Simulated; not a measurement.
## NiGe (MnP type): which axis gives way under pressure?

Cell and atoms of MnP type NiGe are relaxed at set pressures, to see how each axis shrinks. The phase is followed to these pressures whether or not it stays the stable one.

Calculated with an electronic-structure code, PBEsol, PAW files of the set soft_1, cutoff 600 eV, Fermi–Dirac smearing 0.05 eV, k-mesh 8×13×8, no spin polarisation, no spin-orbit coupling.

Reference cell, relaxed at zero pressure with PBEsol (Pnma): a = 5.3027 Å, b = 3.4488 Å, c = 5.7336 Å, α = 90.00°, β = 90.00°, γ = 90.00°.

```
atom       x       y       z
  Ge  0.3114  0.7500  0.0889
  Ge  0.1886  0.2500  0.5889
  Ge  0.8114  0.7500  0.4111
  Ge  0.6886  0.2500  0.9111
  Ni  0.0071  0.2500  0.1892
  Ni  0.4929  0.7500  0.6892
  Ni  0.5071  0.2500  0.3108
  Ni  0.9929  0.7500  0.8108
```

| P (GPa) | a (Å) | b (Å) | c (Å) | c/a |
| --- | --- | --- | --- | --- |
| −4.00 | 5.3392 | 3.4775 | 5.8077 | 1.0878 |
| 0.00 | 5.3027 | 3.4488 | 5.7336 | 1.0813 |
| 5.00 | 5.2593 | 3.4210 | 5.6542 | 1.0751 |
| 10.00 | 5.2182 | 3.3989 | 5.5857 | 1.0704 |
| 15.01 | 5.1785 | 3.3826 | 5.5228 | 1.0665 |
| 20.01 | 5.1385 | 3.3722 | 5.4637 | 1.0633 |

**Question.** Give the linear compressibility of each axis at zero pressure, and the edges at 30.01 GPa, a row left out above.

Least squares with l = l0 + l1 P + l2 P² gives for a: l0 = 5.3031 Å, l1 = −8.808e−3 Å/GPa, l2 = 3.03e−5 Å/GPa², so β = −l1/l0 = 1.661 × 10⁻³ GPa⁻¹ and the withheld edge is 5.0661 Å. This extrapolates past the fitted rows. The run itself gives 5.0654 Å, so the estimate misses by 0.0007 Å; the fitted rows themselves lie up to 0.0008 Å off the law.

Least squares with l = l0 + l1 P + l2 P² gives for b: l0 = 3.4496 Å, l1 = −6.347e−3 Å/GPa, l2 = 1.24e−4 Å/GPa², so β = −l1/l0 = 1.840 × 10⁻³ GPa⁻¹ and the withheld edge is 3.3712 Å. This extrapolates past the fitted rows. The run itself gives 3.3600 Å, so the estimate misses by 0.0112 Å, more than the largest misfit of the fitted rows (0.0008 Å).

Least squares with l = l0 + l1 P + l2 P² gives for c: l0 = 5.7359 Å, l1 = −1.681e−2 Å/GPa, l2 = 1.64e−4 Å/GPa², so β = −l1/l0 = 2.931 × 10⁻³ GPa⁻¹ and the withheld edge is 5.3794 Å. This extrapolates past the fitted rows. The run itself gives 5.3536 Å, so the estimate misses by 0.0258 Å, more than the largest misfit of the fitted rows (0.0023 Å).

The compressibilities add to the volume compressibility, β_a + β_b + β_c = 6.432 × 10⁻³ GPa⁻¹, or B0 ≈ 155 GPa; a parabola over so wide a range errs a few per cent to the stiff side. The c axis is the softest, 1.8 times as compressible as a.

Measured cost of this study's runs, whether or not they are used above (cell relaxation, PBEsol, NiGe, 8 atoms, k-mesh 8×13×8, cutoff 600 eV), on shared hosts:

| hardware | runs | wall time |
| --- | --- | --- |
| 4 threads of Arm Neoverse V2 | 5 | 62 s to 3.8 min each |
| 4 threads of Arm Neoverse V1 | 3 | 3.4 to 4.9 min each |

[Logs are printed without paths, hosts, clocks, repeated set-up lines and the standing remarks that a program may print on its own settings, such as how far it seeks lower states.]
